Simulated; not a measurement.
# Simulated STM of Nb(211), part 2 of 3

Aim: Tersoff-Hamann images and vacuum spectra of Nb(211).

Plane-wave DFT, PBE, built-in PAW (the session's first sound run).

So far, work function, upper face (eV): step 2 (relaxation) 3.79.

### Step 3. Band densities for the images

This step: plane-wave DFT, PBE, built-in PAW; Tersoff-Hamann images.

In the Tersoff-Hamann model the current follows the density of the states between the Fermi level and the bias, at the tip's place. That density is a faint tail, so the mesh is dense, empty bands are added and converged tightly, and narrow windows give the spectrum.

Contents of input.yaml:

```yaml
crystal:
  lattice:
    - [2.85788383, 0.0, 0.0]
    - [0.0, 4.66690476, 0.0]
    - [0.0, 0.0, 25.0833161512]
  atoms:
    - { symbol: Nb, position: [0.0, 0.5, 0.338870664] }
    - { symbol: Nb, position: [0.33333333, 0.0, 0.3925804427] }
    - { symbol: Nb, position: [0.6758741818, 0.5, 0.4420985161] }
    - { symbol: Nb, position: [0.0187855631, 0.0, 0.4980850713] }
    - { symbol: Nb, position: [0.3670571065, 0.5, 0.5523338597] }
    - { symbol: Nb, position: [0.703117797, 0.0, 0.605415738] }
    - { symbol: Nb, position: [0.0642146678, 0.5, 0.652462036] }
kpoints:
  mp_grid: { grid: [20, 14, 1] }
hamiltonian:
  xc: pbe
scf:
  occupations: { method: fermi_dirac, width: 0.05 }
  convergence: { dr2_threshold: 1.0e-09 }
  n_extra_bands: 17
efield:
  axis: 3
  dipole_correction: true
  ramp_position: 0.97
  ramp_width: 0.06
output:
  band_densities:
    - { e_range: [-0.1, 0] }
    - { e_range: [-0.5, 0] }
    - { e_range: [-1.0, 0] }
    - { e_range: [0, 0.1] }
    - { e_range: [0, 0.5] }
    - { e_range: [0, 1.0] }
    - { e_range: [-2.0, -1.8] }
    - { e_range: [-1.8, -1.6] }
    - { e_range: [-1.6, -1.4] }
    - { e_range: [-1.4, -1.2] }
    - { e_range: [-1.2, -1.0] }
    - { e_range: [-1.0, -0.8] }
    - { e_range: [-0.8, -0.6] }
    - { e_range: [-0.6, -0.4] }
    - { e_range: [-0.4, -0.2] }
    - { e_range: [-0.2, 0.0] }
    - { e_range: [0.0, 0.2] }
    - { e_range: [0.2, 0.4] }
    - { e_range: [0.4, 0.6] }
    - { e_range: [0.6, 0.8] }
    - { e_range: [0.8, 1.0] }
    - { e_range: [1.0, 1.2] }
    - { e_range: [1.2, 1.4] }
    - { e_range: [1.4, 1.6] }
    - { e_range: [1.6, 1.8] }
    - { e_range: [1.8, 2.0] }
  band_residual_tolerance: 0.0001
  dos: { projected: true, e_range: [-5, 4] }
  write_potential: true
  write_density: true
  volumetric_format: npy
```

Command:

```bash
> dft run input.yaml --threads 4 --pin off --max-ram 6144MiB --backend cpu --events-out ev --progress --plain --runs-dir out
```

Numbers of over 12 decimals in the logs are rounded to 6 here.

The program printed:

```text
[...]
Crystal: 7 atoms, lattice volume = 334.548 Å³
Basis set: ecut = 420 eV, 6537 PW (Γ)
Bands: 63, of which v1, the nominal top of the filled ones, is band 46 counted from 1 (45 counted from 0)
Symmetry: 2 space group operations
[...]
k-points: 88 of 280 (time reversal used)
[...]
SCF iter   1: F=—  HF=-31862.069227 eV  |F-HF|=—  |Δ(HF+E_count)|=         —  Δρ=7.70e-3  dr2=3.68e0  ethr=1.77e-3  p=-0.012 e·Å  D=-6.64e-3 V/Å  ΔV_dip=0.17 eV  dr2_dipole=5.81e-2  V_vac-E_F(+/−)=4.24/4.07 eV  ⟨swp⟩=8.3  Hψ=24347  notcnv=0  defer=125
[...]
SCF iter  10: F=-31861.963927 eV  HF=-31861.963927 eV  |F-HF|=1.60e-10  |Δ(HF+E_count)|=   2.43e-9  Δρ=2.55e-7  dr2=4.16e-10  ethr=1.10e-12  p=-0.011 e·Å  D=-5.72e-3 V/Å  ΔV_dip=0.14 eV  dr2_dipole=1.26e-11  V_vac-E_F(+/−)=3.77/3.63 eV  ⟨swp⟩=16.7  Hψ=22865  notcnv=0
SCF 1 converged in 10 iterations: F = -31861.963927 eV  dr2 = 4.16e-10
[...]
SCF converged after 10 iterations
Free energy (F): -31861.963927 eV
[...]
Internal energy: -31861.872515 eV  (E = F + TS)
E sigma→0 (E₀):  -31861.918221 eV
Entropy (-TS):   -0.091411 eV (-13.059 meV/atom)
Fermi energy:    4.528463 eV
Dipole field:    D = -0.005727 V/Å  (p = -0.010589 e·Å, saw-weighted, corrected)
Work function:   Φ+ = 3.7690 eV   Φ− = 3.6253 eV
[...]
--- Band table (eV; the first three rows and the last of 88) ---
  k-point 0: bands = [... 42 lower, 3.9020, 4.2736, 4.3328, 4.5585, 4.7689, 4.7710, 4.8997, 5.0175, ... 13 higher]
  k-point 1: bands = [... 42 lower, 3.9877, 4.2636, 4.3678, 4.5443, 4.7414, 4.7994, 4.9781, 5.0694, ... 13 higher]
  k-point 2: bands = [... 42 lower, 4.1177, 4.3273, 4.4876, 4.5270, 4.6983, 4.8848, 5.1137, 5.2766, ... 13 higher]
  k-point 87: bands = [... 42 lower, 4.3797, 4.4225, 4.4917, 4.5518, 5.1610, 5.8720, 5.9927, 6.1149, ... 13 higher]
--- Band densities, each state counted as filled ---
  window                                       electrons  max residual (eV)  cut levels
  e_range: [-0.1, 0]                            1.285714             7.4e-6           0
  e_range: [-0.5, 0]                            5.771429             7.4e-6           0
  e_range: [-1, 0]                             10.871429             7.4e-6           0
  e_range: [0, 0.1]                             0.850000             2.0e-5           0
  e_range: [0, 0.5]                             4.228571             4.9e-5           0
  e_range: [0, 1]                               6.764286             4.9e-5           0
  e_range: [-2, -1.8]                           1.250000             3.8e-6           0
  e_range: [-1.8, -1.6]                         2.478571             3.8e-6           0
  e_range: [-1.6, -1.4]                         3.085714             3.5e-6           0
  e_range: [-1.4, -1.2]                         2.307143             3.8e-6           0
  e_range: [-1.2, -1]                           1.742857             3.7e-6           0
  e_range: [-1, -0.8]                           1.942857             3.7e-6           0
  e_range: [-0.8, -0.6]                         2.021429             3.7e-6           0
  e_range: [-0.6, -0.4]                         2.285714             3.4e-6           0
  e_range: [-0.4, -0.2]                         2.300000             3.6e-6           0
  e_range: [-0.2, 0]                            2.321429             7.4e-6           0
  e_range: [0, 0.2]                             2.064286             4.9e-5           0
  e_range: [0.2, 0.4]                           1.842857             4.9e-5           0
  e_range: [0.4, 0.6]                           0.878571             4.6e-5           0
  e_range: [0.6, 0.8]                           0.850000             3.4e-5           0
  e_range: [0.8, 1]                             1.128571             3.4e-5           0
  e_range: [1, 1.2]                             1.321429             3.4e-5           0
  e_range: [1.2, 1.4]                           1.264286             3.4e-5           0
  e_range: [1.4, 1.6]                           1.250000             3.3e-5           0
  e_range: [1.6, 1.8]                           1.350000             3.3e-5           0
  e_range: [1.8, 2]                             1.400000             3.5e-5           0
```

Wall time 61 s (4 threads of Arm Neoverse V2, shared host); peak memory 2.1 GiB; 4 min of CPU time.

This step gave:

| Property | Result |
| --- | --- |
| energy at zero smearing | -31861.9182 eV |
| work function, upper face | 3.769 eV |
| work function, lower face | 3.625 eV |
| dipole along the normal | -0.01059 e·Å |
| decay constant at -0.1 V | 1.027 Å⁻¹ |
| decay constant at -0.5 V | 1.047 Å⁻¹ |
| decay constant at -1 V | 1.058 Å⁻¹ |
| decay constant at +0.1 V | 0.9679 Å⁻¹ |
| decay constant at +0.5 V | 0.9617 Å⁻¹ |
| decay constant at +1 V | 0.9345 Å⁻¹ |
| step between the vacuum levels | 0.1437 eV |

Tip height over the top atom over a1 and a2. Constant current at the density 1.410e-04 e/Å^3, sample bias -0.1 V.

Ten even steps from '0' (2.47 Å) to '9' (3.26 Å):
```
00000000111111111111
22211222222333333222
44333344444455554444
65555555666666666666
77777777777788888877
88888888888899999988
99988889999999999999
99999999999999999999
99988889999999999999
88888888888899999988
77777777777788888877
65555555666666666666
44333344444455554444
22211222222333333222
00000000111111111111
00000000000111111000
```
Columns: a1 from 0 to 0.95; rows upwards: a2 from 0 to 0.938.

Tip height over the top atom over a1 and a2. Constant current at the density 4.096e-04 e/Å^3, sample bias -0.5 V.

Values in Å, 12 rows by 16 columns, each cell a mean:
```
2.64 2.63 2.63 2.63 2.64 2.65 2.66 2.67 2.68 2.68 2.69 2.68 2.68 2.67 2.66 2.65
2.77 2.76 2.76 2.76 2.77 2.78 2.79 2.80 2.81 2.81 2.81 2.81 2.81 2.80 2.79 2.78
2.93 2.92 2.92 2.91 2.92 2.93 2.93 2.94 2.95 2.96 2.96 2.96 2.96 2.95 2.94 2.93
3.09 3.08 3.08 3.07 3.07 3.08 3.08 3.09 3.10 3.10 3.11 3.11 3.11 3.11 3.10 3.09
3.17 3.16 3.16 3.16 3.16 3.16 3.16 3.17 3.18 3.18 3.19 3.19 3.19 3.19 3.18 3.18
3.21 3.20 3.20 3.19 3.19 3.19 3.20 3.20 3.21 3.22 3.22 3.22 3.22 3.22 3.22 3.21
3.18 3.18 3.17 3.17 3.17 3.17 3.17 3.18 3.19 3.19 3.20 3.20 3.20 3.20 3.20 3.19
3.11 3.10 3.10 3.09 3.09 3.10 3.10 3.11 3.12 3.12 3.13 3.13 3.13 3.13 3.12 3.11
2.98 2.98 2.97 2.97 2.98 2.98 2.99 3.00 3.01 3.01 3.01 3.02 3.01 3.01 3.00 2.99
2.80 2.79 2.79 2.79 2.80 2.81 2.82 2.83 2.83 2.84 2.84 2.84 2.84 2.83 2.82 2.81
2.66 2.66 2.65 2.66 2.66 2.67 2.68 2.69 2.70 2.71 2.71 2.71 2.70 2.69 2.68 2.67
2.59 2.59 2.58 2.59 2.59 2.60 2.61 2.62 2.63 2.64 2.64 2.64 2.63 2.62 2.61 2.60
```
Columns: a1 from 0 to 0.95; rows upwards: a2 from 0 to 0.938.

Tip height over the top atom over a1 and a2. Constant current at the density 6.209e-06 e/Å^3, sample bias -0.5 V.

Values in Å, 12 rows by 16 columns, each cell a mean:
```
4.89 4.89 4.89 4.89 4.89 4.89 4.90 4.90 4.90 4.90 4.90 4.90 4.90 4.90 4.90 4.89
4.93 4.93 4.93 4.93 4.93 4.93 4.94 4.94 4.94 4.94 4.94 4.94 4.94 4.94 4.94 4.93
4.99 4.98 4.98 4.98 4.98 4.99 4.99 4.99 4.99 4.99 4.99 4.99 4.99 4.99 4.99 4.99
5.04 5.04 5.04 5.04 5.04 5.04 5.04 5.04 5.05 5.05 5.05 5.05 5.05 5.05 5.04 5.04
5.07 5.07 5.07 5.07 5.07 5.07 5.08 5.08 5.08 5.08 5.08 5.08 5.08 5.08 5.08 5.07
5.09 5.09 5.09 5.09 5.09 5.09 5.09 5.09 5.09 5.09 5.09 5.09 5.09 5.09 5.09 5.09
5.08 5.08 5.08 5.08 5.08 5.08 5.08 5.08 5.08 5.08 5.08 5.08 5.08 5.08 5.08 5.08
5.05 5.05 5.05 5.05 5.05 5.05 5.05 5.05 5.05 5.05 5.05 5.05 5.05 5.05 5.05 5.05
5.01 5.00 5.00 5.00 5.00 5.01 5.01 5.01 5.01 5.01 5.01 5.01 5.01 5.01 5.01 5.01
4.94 4.94 4.94 4.94 4.94 4.94 4.95 4.95 4.95 4.95 4.95 4.95 4.95 4.95 4.95 4.94
4.90 4.90 4.90 4.90 4.90 4.90 4.90 4.90 4.91 4.91 4.91 4.91 4.91 4.90 4.90 4.90
4.88 4.88 4.88 4.88 4.88 4.88 4.88 4.88 4.88 4.88 4.88 4.88 4.88 4.88 4.88 4.88
```
Columns: a1 from 0 to 0.95; rows upwards: a2 from 0 to 0.938.

Tip height over the top atom over a1 and a2. Constant current at the density 7.304e-04 e/Å^3, sample bias -1 V.

Values in Å, 12 rows by 16 columns, each cell a mean:
```
2.72 2.72 2.72 2.72 2.72 2.73 2.73 2.73 2.74 2.74 2.74 2.74 2.74 2.74 2.73 2.73
2.82 2.82 2.82 2.82 2.82 2.82 2.82 2.83 2.84 2.84 2.84 2.84 2.84 2.84 2.83 2.83
2.95 2.94 2.94 2.94 2.94 2.94 2.94 2.95 2.95 2.96 2.96 2.96 2.96 2.96 2.96 2.95
3.08 3.08 3.07 3.07 3.07 3.07 3.07 3.07 3.08 3.08 3.09 3.09 3.09 3.09 3.09 3.09
3.16 3.15 3.15 3.14 3.14 3.14 3.14 3.14 3.15 3.15 3.16 3.16 3.17 3.17 3.17 3.16
3.19 3.19 3.18 3.17 3.17 3.17 3.17 3.17 3.18 3.18 3.19 3.19 3.20 3.20 3.20 3.20
3.17 3.16 3.16 3.15 3.15 3.15 3.15 3.15 3.16 3.16 3.17 3.17 3.18 3.18 3.18 3.17
3.10 3.10 3.09 3.09 3.08 3.08 3.08 3.09 3.09 3.10 3.10 3.11 3.11 3.11 3.11 3.11
3.00 2.99 2.99 2.98 2.98 2.98 2.99 2.99 3.00 3.00 3.01 3.01 3.01 3.01 3.01 3.00
2.85 2.84 2.84 2.84 2.84 2.84 2.85 2.85 2.86 2.86 2.86 2.86 2.86 2.86 2.86 2.85
2.74 2.74 2.74 2.74 2.74 2.74 2.75 2.75 2.76 2.76 2.76 2.76 2.76 2.76 2.75 2.75
2.69 2.69 2.68 2.68 2.69 2.69 2.70 2.70 2.70 2.71 2.71 2.71 2.71 2.70 2.70 2.69
```
Columns: a1 from 0 to 0.95; rows upwards: a2 from 0 to 0.938.

Density over a1 and a2. Constant height 5 Å over the top atom, sample bias -1 V.

Ten even steps from '_' (0.86 × 1e-5 e/Å³) to '@' (1.27 × 1e-5 e/Å³):
```
________________________________________
........................................
::::::::::::::::::::::::--------::::::::
========================================
****************************************
%%%%%%%%%%%%%%%%%%%%%%%%%%%%%%%%%%%%%%%%
@@@@@@@@@@@@@@@@@@@@@@@@@@@@@@@@@@@@@@@@
@@@@@@@@@@@@@@@@@@@@@@@@@@@@@@@@@@@@@@@@
@@@@@@@@@@@@@@@@@@@@@@@@@@@@@@@@@@@@@@@@
%%%%%%%%%%%%%%%%%%%%%%%%%%%%%%%%%%%%%%%%
****************************************
========================================
::::::::::::::::::::::::--------::::::::
........................................
________________________________________
________________________________________
```
Columns: a1 from 0 to 0.95; rows upwards: a2 from 0 to 0.938.

Local density of states 4 A over the top atom against energy, zero at the Fermi level; values in e/(Å³ eV):

```csv
energy (eV),mean over the cell,over Nb (atom 7)
-1.90,1.1e-5,1.2e-5
-1.70,2.6e-5,1.9e-5
-1.50,4.1e-5,4.0e-5
-1.30,2.1e-5,2.0e-5
-1.10,2.6e-5,2.6e-5
-0.90,4.1e-5,4.7e-5
-0.70,8.5e-5,1.1e-4
-0.50,1.3e-4,1.7e-4
-0.30,6.1e-5,7.8e-5
-0.10,1.4e-4,2.0e-4
-0.05,1.9e-4,2.6e-4
0.05,2.0e-4,2.7e-4
0.10,2.1e-4,2.8e-4
0.30,2.9e-4,3.4e-4
0.50,2.4e-4,2.9e-4
0.70,2.1e-4,2.5e-4
0.90,3.9e-4,5.5e-4
1.10,6.4e-4,8.7e-4
1.30,4.3e-4,6.4e-4
1.50,3.6e-4,5.4e-4
1.70,3.8e-4,5.4e-4
1.90,3.7e-4,5.6e-4
```

States from 0 to 1 eV. Table of planar mean of the window's density by height over the top atom:

```csv
height over the top atom (Å),planar mean of the window's density (e/Å³)
1.50,0.0189
1.75,0.0133
2.00,0.00912
2.25,0.00607
2.50,0.00398
2.75,0.00258
3.00,0.00165
3.25,0.00106
3.50,6.7e-4
3.75,4.2e-4
4.00,2.7e-4
4.25,1.7e-4
4.50,1.0e-4
4.75,6.4e-5
5.00,3.9e-5
5.25,2.4e-5
5.50,1.5e-5
5.75,9.1e-6
6.00,5.6e-6
6.25,3.4e-6
6.50,2.1e-6
6.75,1.3e-6
7.00,7.7e-7
```

Projected DOS per atom over height of the atomic layer and energy from the Fermi level. Layers: Nb Nb Nb Nb Nb Nb Nb from below.

Ten even steps from '0' (0.02 states/eV) to '9' (2.44 states/eV), each cell a mean:
```
5555655
7555557
7453446
5332234
5322234
5222224
4211123
6323245
9545459
8556558
6544456
7545455
7888888
4443455
2433332
4675665
2445543
2355542
0011110
0000000
0000000
0000000
```
Columns: height of the atomic layer (Å) from 8.5 to 16.4 (not evenly spaced); rows upwards: energy from the Fermi level (eV) from -4.97 to 3.08.

Band density in the ca plane at fractional y = 0.500, with atoms of Nb within 0.2 Å of it.

Values in units of 1e-2 Å⁻³, 5 rows by 16 columns, each cell a mean:
```
0.0 0.2 1.7 3.9 3.0 1.9 1.1 0.7 0.7 0.5 2.0 3.3 1.4 0.1 0.0 0.0
0.0 0.2 1.4 1.7 1.0 1.9 1.9 0.7 1.2 0.4 0.5 1.6 0.9 0.1 0.0 0.0
0.0 0.3 1.3 1.1 0.2 1.2 1.6 0.9 2.2 1.2 0.6 1.7 0.7 0.1 0.0 0.0
0.0 0.3 1.9 2.4 0.6 0.5 0.8 0.8 1.8 2.2 3.3 2.5 0.7 0.1 0.0 0.0
0.0 0.3 3.8 4.3 2.0 0.8 0.7 0.6 1.1 1.2 4.2 4.6 1.5 0.1 0.0 0.0
```
Columns run along c (16.0 Å, from fractional 0.21 to 0.85 of the cell), rows up along a (2.9 Å). Atoms in or near the plane, at fractional coordinates: Nb at (0.34, 0.00), Nb at (0.44, 0.68), Nb at (0.55, 0.37), Nb at (0.65, 0.06).

Band density in the ca plane at fractional y = 0.500, with atoms of Nb within 0.2 Å of it.

Values in Å⁻³, 5 rows by 16 columns, each cell a mean:
```
0.00 0.01 0.07 0.16 0.11 0.10 0.06 0.03 0.04 0.03 0.08 0.14 0.04 0.00 0.00 0.00
0.00 0.01 0.05 0.08 0.05 0.10 0.09 0.03 0.07 0.02 0.03 0.06 0.02 0.00 0.00 0.00
0.00 0.01 0.04 0.05 0.01 0.06 0.08 0.04 0.11 0.06 0.03 0.07 0.02 0.00 0.00 0.00
0.00 0.01 0.07 0.11 0.03 0.03 0.05 0.04 0.10 0.10 0.12 0.12 0.03 0.00 0.00 0.00
0.00 0.01 0.13 0.17 0.08 0.04 0.05 0.03 0.06 0.06 0.15 0.18 0.06 0.00 0.00 0.00
```
Columns run along c (16.0 Å, from fractional 0.21 to 0.85 of the cell), rows up along a (2.9 Å). Atoms in or near the plane, at fractional coordinates: Nb at (0.34, 0.00), Nb at (0.44, 0.68), Nb at (0.55, 0.37), Nb at (0.65, 0.06).

Band density in the ca plane at fractional y = 0.500, with atoms of Nb within 0.2 Å of it.

Values in Å⁻³, 5 rows by 16 columns, each cell a mean:
```
0.00 0.01 0.12 0.28 0.19 0.17 0.10 0.06 0.08 0.06 0.14 0.24 0.07 0.01 0.00 0.00
0.00 0.01 0.07 0.15 0.08 0.17 0.17 0.06 0.12 0.04 0.06 0.11 0.04 0.01 0.00 0.00
0.00 0.01 0.07 0.09 0.03 0.11 0.14 0.09 0.22 0.10 0.07 0.11 0.03 0.01 0.00 0.00
0.00 0.02 0.11 0.20 0.05 0.06 0.08 0.06 0.18 0.19 0.20 0.21 0.05 0.01 0.00 0.00
0.00 0.02 0.22 0.28 0.15 0.07 0.08 0.05 0.12 0.12 0.26 0.31 0.10 0.01 0.00 0.00
```
Columns run along c (16.0 Å, from fractional 0.21 to 0.85 of the cell), rows up along a (2.9 Å). Atoms in or near the plane, at fractional coordinates: Nb at (0.34, 0.00), Nb at (0.44, 0.68), Nb at (0.55, 0.37), Nb at (0.65, 0.06).

By hand: a state at energy E under a flat barrier decays with κ = 0.512 √(barrier in eV) Å⁻¹. For the window at +0.1 V the mean barrier is 3.77 − (+0.05) = 3.72 eV, so κ = 0.99 Å⁻¹ for states at the zone centre; the fit gives 0.97 Å⁻¹. It is smaller, as where the barrier has not reached its full height so near the surface.

Over the biases and setpoints the corrugation runs from 0.18 to 0.79 Å.

### Step 4. Another functional: hamiltonian.xc = "lda"

This step: plane-wave DFT, LDA, built-in PAW; Tersoff-Hamann images, but for the change named below.

The geometry is kept and the functional is LDA; other changes against the main runs: but for the change named below files.

input.yaml, the sections that differ from step 3:

```yaml
hamiltonian:
  xc: lda
output:
  band_densities: [{ e_range: [-0.5, 0] }, { e_range: [0, 0.5] }]
  write_potential: true
  write_density: true
  volumetric_format: npy
# crystal, kpoints, scf, efield: as in step 3
```

The program printed:

```text
[...]
Crystal: 7 atoms, lattice volume = 334.548 Å³
Basis set: ecut = 420 eV, 6537 PW (Γ)
Bands: 63, of which v1, the nominal top of the filled ones, is band 46 counted from 1 (45 counted from 0)
Symmetry: 2 space group operations
[...]
k-points: 88 of 280 (time reversal used)
[...]
SCF iter   1: F=—  HF=-31093.473316 eV  |F-HF|=—  |Δ(HF+E_count)|=         —  Δρ=8.74e-3  dr2=3.89e0  ethr=1.77e-3  p=-0.012 e·Å  D=-6.64e-3 V/Å  ΔV_dip=0.17 eV  dr2_dipole=5.67e-2  V_vac-E_F(+/−)=4.51/4.35 eV  ⟨swp⟩=8.4  Hψ=24487  notcnv=0  defer=127
[...]
SCF iter  10: F=-31093.356753 eV  HF=-31093.356753 eV  |F-HF|=2.18e-11  |Δ(HF+E_count)|=   1.50e-9  Δρ=2.57e-7  dr2=3.78e-10  ethr=1.10e-12  p=-0.010 e·Å  D=-5.61e-3 V/Å  ΔV_dip=0.14 eV  dr2_dipole=2.04e-11  V_vac-E_F(+/−)=4.05/3.91 eV  ⟨swp⟩=11.7  Hψ=21106  notcnv=0
SCF 1 converged in 10 iterations: F = -31093.356753 eV  dr2 = 3.78e-10
[...]
SCF converged after 10 iterations
Free energy (F): -31093.356753 eV
[...]
Internal energy: -31093.265314 eV  (E = F + TS)
E sigma→0 (E₀):  -31093.311033 eV
Entropy (-TS):   -0.091438 eV (-13.063 meV/atom)
Fermi energy:    4.250836 eV
Dipole field:    D = -0.005610 V/Å  (p = -0.010372 e·Å, saw-weighted, corrected)
Work function:   Φ+ = 4.0474 eV   Φ− = 3.9067 eV
[...]
--- Band table (eV; the first three rows and the last of 88) ---
  k-point 0: bands = [... 42 lower, 3.6294, 3.9863, 4.0572, 4.2709, 4.4771, 4.4823, 4.6210, 4.7351, ... 13 higher]
  k-point 1: bands = [... 42 lower, 3.7178, 3.9801, 4.0939, 4.2573, 4.4527, 4.5124, 4.6984, 4.7868, ... 13 higher]
  k-point 2: bands = [... 42 lower, 3.8441, 4.0556, 4.2095, 4.2490, 4.4177, 4.6028, 4.8337, 4.9970, ... 13 higher]
  k-point 87: bands = [... 42 lower, 4.1103, 4.1373, 4.2062, 4.2631, 4.8733, 5.5995, 5.7123, 5.8206, ... 13 higher]
--- Band densities, each state counted as filled ---
  window                                       electrons  max residual (eV)  cut levels
  e_range: [-0.5, 0]                            5.728571             5.0e-6           0
  e_range: [0, 0.5]                             4.242857             3.6e-4           0
```

The job ended after 53 s (4 threads; peak memory 2.1 GiB; 3.5 min of CPU time).

Numbers from this step:

```
energy at zero smearing        : -31093.3110 eV
work function, upper face      : 4.047 eV
work function, lower face      : 3.907 eV
dipole along the normal        : -0.01037 e·Å
decay constant at -0.5 V       : 1.094 Å⁻¹
decay constant at +0.5 V       : 1.012 Å⁻¹
step between the vacuum levels : 0.1407 eV
```

Tip height over the top atom over a1 and a2. Constant current at the density 3.964e-04 e/Å^3, sample bias -0.5 V.

Ten even steps from '0' (2.58 Å) to '9' (3.22 Å):
```
00000000111111111100
21111222222222222222
33333334444444444444
55555555666666666665
77777777777777777777
88888888888889999888
99999999999999999999
99999999999999999999
99999999999999999999
88888888888889999888
77777777777777777777
55555555666666666665
33333334444444444444
21111222222222222222
00000000111111111100
00000000000000000000
```
Columns: a1 from 0 to 0.95; rows upwards: a2 from 0 to 0.938.

Tip height over the top atom over a1 and a2. Constant current at the density 7.290e-04 e/Å^3, sample bias +0.5 V.

Ten even steps from '0' (2.65 Å) to '9' (3.21 Å):
```
00000000001111111111
22111112222222222222
33333333444444444444
55555555556666666665
77777777777777777777
88888888888889998888
99999999999999999999
99999999999999999999
99999999999999999999
88888888888889998888
77777777777777777777
55555555556666666665
33333333444444444444
22111112222222222222
00000000001111111111
00000000000000110000
```
Columns: a1 from 0 to 0.95; rows upwards: a2 from 0 to 0.938.

The work function comes to 4.05 eV, +0.28 eV from the first level.

(Part 2 of 3 ends here.)

[Logs are printed without paths, hosts, clocks, repeated set-up lines and the standing remarks that a program may print on its own settings, such as how far it seeks lower states.]

[Hosts, paths, dates, database ids (printed as entryN), source tags and the programs' standing remarks are cut or masked in the printed files.]
